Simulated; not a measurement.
**What other settings do to the phonons of LiCl (model cell, started as NiAs type)**

Which inputs matter for the phonons of LiCl (model cell, started as NiAs type), and which break the run?

Calculated with an electronic-structure code; DFT PBEsol, scalar-relativistic, plane waves, PAW.

Most raw output is cut from this account.

The structure was built from a prototype and need not be the compound's stable phase.

## Step 1: The starting structure

The structure is hexagonal, space group P6_3/mmc (No. 194). Conventional cell: a = 3.540 Å, b = 3.540 Å, c = 5.975 Å, α = 90.00°, β = 90.00°, γ = 120.00°. Nearest to Li lie 6 Cl at 2.53 Å. Cl has 6 Li at 2.53 Å nearest. Farther neighbours and most contacts between anions are not listed.

## Step 2: Phonons on a q mesh

The cell comes from relaxations at this level that are not shown. The mesh has a single point along some directions, so zone-edge points there are not solved. Linear response on a 3×3×1 q mesh gives force constants as far as a supercell of that size would.

input.yaml

```yaml
crystal:
  lattice:
    - [3.5400455173, 2.8987e-06, 0.0]
    - [-1.770025269, 3.0657678992, 0.0]
    - [0.0, 0.0, 5.9747085863]
  atoms:
    - { symbol: Li, position: [0.0, 0.0, 0.0] }
    - { symbol: Li, position: [0.0, 0.0, 0.5] }
    - { symbol: Cl, position: [0.3333333333, 0.6666666667, 0.25] }
    - { symbol: Cl, position: [0.6666666667, 0.3333333333, 0.75] }
kpoints:
  mp_grid: { grid: [6, 6, 4] }
hamiltonian:
  xc: pbesol
scf:
  occupations: { method: fixed }
output:
  eigenvalues: true
phonons:
  method: dfpt
  dielectric: true
  rigid_motions: translations
  raman: true
  qmesh: [3, 3, 1]
  temperatures: { t_max: 1000, t_step: 50 }
  qpath:
    path:
      - [[0.0, 0.0, 0.0], [0.5, 0.0, 0.0], [0.33333333, 0.33333333, 0.0], [0.0, 0.0, 0.0], [0.0, 0.0, 0.5], [0.5, 0.0, 0.5], [0.33333333, 0.33333333, 0.5], [0.0, 0.0, 0.5]]
      - [[0.5, 0.0, 0.5], [0.5, 0.0, 0.0]]
      - [[0.33333333, 0.33333333, 0.5], [0.33333333, 0.33333333, 0.0]]
    npoints: 10
```

Command:

```bash
$ dft run input.yaml --threads 4 --pin off --max-ram 7168MiB --backend cpu --events-out ev --progress --plain --runs-dir out
```

Elapsed: 99 s, on 4 threads of Intel Xeon Platinum 8488C (Sapphire Rapids), shared host; peak memory 1.1 GiB; 4 min of CPU time.

A gap read on the k-mesh alone can miss the band edges.

Numbers from this step:

* gap on the k-mesh: 6.311 eV
* volume per atom: 16.21 Å³
* sum-rule residual before enforcement: 3.92e-4 eV/Å²
* miss of the charge sum rule: 6.01e-4 e
* estimated error of the dielectric tensor: 0.006659
* estimated error of the Born charges: 0.007561 e
* point group: 6/mmm
* highest optical mode at the zone centre (no LO-TO term): 451.9 cm⁻¹
* lowest optical zone-centre mode: 121.3 cm⁻¹
* mean high-frequency dielectric constant: 3.079
* largest Born charge (third of the trace): 1.169 e
* mean static dielectric constant: 10.59
* top of the zone-centre spectrum with the field: 451.9 cm⁻¹
* lowest mode on the q mesh (acoustic modes at Γ apart): 95.83 cm⁻¹
* highest frequency at a solved wavevector (no LO-TO term at Γ): 451.9 cm⁻¹

Frequencies (cm⁻¹) solved at each irreducible wavevector; negative means imaginary. Frequencies by wavevector, by row:

```csv
q in reciprocal lattice units,star,mode 1,mode 2,mode 3,mode 4,mode 10,mode 11,mode 12
0 0 0,1,0,0,0,121.3,221.1,221.1,451.9
0 0.3333 0,6,95.8,99.2,134.6,168.6,220.2,324.8,403.1
0.3333 0.3333 0,2,141.7,141.7,163.9,181.8,288.1,288.1,306.1
```

Symmetry leaves 3 wavevectors to solve. The lowest mode among them, the acoustic zeros apart, lies at q = (0, 0.333, 0) and is real, 95.8 cm⁻¹.

## Step 3: Test: a typed displacement of 0.03 Å

The change under test: a typed displacement of 0.03 Å. A short step drowns in force noise and a long one picks up anharmonic terms. Against the base run the input also has finite displacements, to which this key belongs, in place of linear response, in the unit cell and no Raman tensors.

input.yaml, the sections that differ from step 2:

```yaml
phonons:
  method: fd
  dielectric: true
  rigid_motions: translations
  supercell: [1, 1, 1]
  amplitude: 0.03
# crystal, kpoints, hamiltonian, scf, output: as in step 2
```

It took 6.2 s on 4 threads; peak memory 0.53 GiB; 15 s of CPU time.

This step gave:

- sum-rule residual before enforcement: 0.001722 eV/Å²
- miss of the charge sum rule: 2.41e-5 e
- highest optical mode at the zone centre (no LO-TO term): 452.1 cm⁻¹
- lowest optical zone-centre mode: 121.5 cm⁻¹
- mean high-frequency dielectric constant: 3.076
- mean static dielectric constant: 10.55
- top of the zone-centre spectrum with the field: 452.1 cm⁻¹

Without the LO-TO term. Patterns of degenerate modes are one choice out of their space. The modes at Γ (shares of kinetic energy by element, %):

```csv
mode,frequency (cm⁻¹),symmetry,Li %,Cl %
1,0.0,acoustic,16,84
2,0.0,acoustic,16,84
3,0.0,acoustic,16,84
4,121.5,E2g,0,100
5,121.5,E2g,0,100
6,179.9,E2u,100,0
7,179.9,E2u,100,0
8,201.4,B1g,0,100
9,213.3,A2u,84,16
10,221.6,E1u,84,16
11,221.6,E1u,84,16
12,452.1,B2u,100,0
```

Displacements in mode 4 (121.5 cm⁻¹), the largest set to 1:
```
Li1  0.00  0.00  0.00
Li2  0.00  0.00  0.00
Cl3  1.00  0.19  0.00
Cl4 -1.00 -0.19  0.00
```

Displacements in mode 7 (179.9 cm⁻¹), the largest set to 1:
```
Li1  0.00  1.00  0.00
Li2  0.00 -1.00  0.00
Cl3  0.00  0.00  0.00
Cl4  0.00  0.00  0.00
```

With finite displacements and a typed displacement of 0.03 Å in place of linear response, the modes at Γ move by up to 0.6 cm⁻¹.

## Step 4: Test: Gaussian smearing 0.01 eV

The change under test: Gaussian smearing 0.01 eV. Smearing changes how the states near the Fermi level or the gap screen a displacement. Against the base run the input also has a 2×2×1 q mesh and no Raman tensors.

input.yaml, the sections that differ from step 3:

```yaml
scf:
  occupations: { method: gaussian, width: 0.01 }
phonons:
  method: dfpt
  dielectric: true
  rigid_motions: translations
  qmesh: [2, 2, 1]
  temperatures: { t_max: 1000, t_step: 50 }
  qpath:
    path:
      - [[0.0, 0.0, 0.0], [0.5, 0.0, 0.0], [0.33333333, 0.33333333, 0.0], [0.0, 0.0, 0.0], [0.0, 0.0, 0.5], [0.5, 0.0, 0.5], [0.33333333, 0.33333333, 0.5], [0.0, 0.0, 0.5]]
      - [[0.5, 0.0, 0.5], [0.5, 0.0, 0.0]]
      - [[0.33333333, 0.33333333, 0.5], [0.33333333, 0.33333333, 0.0]]
    npoints: 10
# crystal, kpoints, hamiltonian, output: as in step 3
```

The job ended after 18 s (4 threads; peak memory 0.59 GiB; 43 s of CPU time).

This step gave:

```
sum-rule residual before enforcement                    : 4.01e-4 eV/Å²
miss of the charge sum rule                             : 0.003313 e
estimated error of the dielectric tensor                : 0.007339
estimated error of the Born charges                     : 0.008578 e
highest optical mode at the zone centre (no LO-TO term) : 451.9 cm⁻¹
lowest optical zone-centre mode                         : 121.3 cm⁻¹
mean high-frequency dielectric constant                 : 3.079
largest Born charge (third of the trace)                : 1.168 e
mean static dielectric constant                         : 10.58
top of the zone-centre spectrum with the field          : 451.9 cm⁻¹
lowest mode on the q mesh (acoustic modes at Γ apart)   : 121.3 cm⁻¹
```

Frequencies (cm⁻¹) solved at each irreducible wavevector; negative means imaginary. Frequencies by wavevector, by row:

```csv
q in reciprocal lattice units,star,mode 1,mode 2,mode 3,mode 4,mode 10,mode 11,mode 12
0 0 0,1,0,0,0,121.3,221.1,221.1,451.9
0 -0.5 0,3,125.5,126.2,128.8,145.4,229.9,294.5,399.5
```

Without the LO-TO term. Patterns of degenerate modes are one choice out of their space. Modes at Γ, with each element's share of the kinetic energy:

```csv
mode,frequency (cm⁻¹),symmetry,Li %,Cl %
1,0.0,acoustic,16,84
2,0.0,acoustic,16,84
3,0.0,acoustic,16,84
4,121.3,E2g,0,100
5,121.3,E2g,0,100
6,179.5,E2u,100,0
7,179.5,E2u,100,0
8,201.3,B1g,0,100
9,212.7,A2u,84,16
10,221.1,E1u,84,16
11,221.1,E1u,84,16
12,451.9,B2u,100,0
```

With Gaussian smearing 0.01 eV the modes at Γ move by less than 0.1 cm⁻¹. The gap is many times the width, so the smearing changes the occupations by next to nothing.

## Step 5: Test: one atom moved

The change under test: one atom moved. Away from rest the second derivatives are not those of a minimum. Against the base run the input also has no Raman tensors, no q mesh and a cap on SCF iterations.

input.yaml

```yaml
crystal:
  lattice:
    - [3.5400455173, 2.8987e-06, 0.0]
    - [-1.770025269, 3.0657678992, 0.0]
    - [0.0, 0.0, 5.9747085863]
  atoms:
    - { symbol: Li, position: [0.0225985688, -2.14e-08, 0.0] }
    - { symbol: Li, position: [0.0, 0.0, 0.5] }
    - { symbol: Cl, position: [0.3333333333, 0.6666666667, 0.25] }
    - { symbol: Cl, position: [0.6666666667, 0.3333333333, 0.75] }
kpoints:
  mp_grid: { grid: [6, 6, 4] }
hamiltonian:
  xc: pbesol
scf:
  occupations: { method: fixed }
  max_iter: 60
output:
  eigenvalues: true
phonons:
  method: dfpt
  dielectric: true
  rigid_motions: translations
```

It took 25 s on 4 threads; peak memory 0.71 GiB; 66 s of CPU time.

The run finished. A setting was moved off its sound value on purpose, so it serves as a test and not as the result.

The fault put into the input: an atom off its rest position.

## Step 6: What came out

```
highest optical mode at the zone centre (no LO-TO term), base                           : 452 cm⁻¹
lowest optical zone-centre mode, base                                                   : 121 cm⁻¹
highest optical mode at the zone centre (no LO-TO term), a typed displacement of 0.03 Å : 452 cm⁻¹
lowest optical zone-centre mode, a typed displacement of 0.03 Å                         : 122 cm⁻¹
highest optical mode at the zone centre (no LO-TO term), Gaussian smearing 0.01 eV      : 452 cm⁻¹
lowest optical zone-centre mode, Gaussian smearing 0.01 eV                              : 121 cm⁻¹
```

With finite displacements and a typed displacement of 0.03 Å in place of linear response, the modes at Γ move by up to 0.6 cm⁻¹. With Gaussian smearing 0.01 eV the modes at Γ move by less than 0.1 cm⁻¹. The gap is many times the width, so the smearing changes the occupations by next to nothing. With one atom moved the lowest optical mode at Γ goes from 121.3 to 117.7 cm⁻¹ and the highest from 451.9 to 452.7 cm⁻¹, and the result is not to be trusted. The q mesh is too sparse to interpolate, so only the solved wavevectors are given. The program warns that the interpolation holds no quadrupole term, so branches close to Γ can be off in this crystal. The starting cell was built on a prototype and not taken from a measurement, so the phase need not exist. These are harmonic frequencies at zero temperature: anharmonic shifts, linewidths and thermal expansion are left out.

[Logs are printed without paths, hosts, clocks, repeated set-up lines and the standing remarks that a program may print on its own settings, such as how far it seeks lower states.]

[Hosts, paths, dates, database ids (printed as entryN), source tags and the programs' standing remarks are cut or masked in the printed files.]
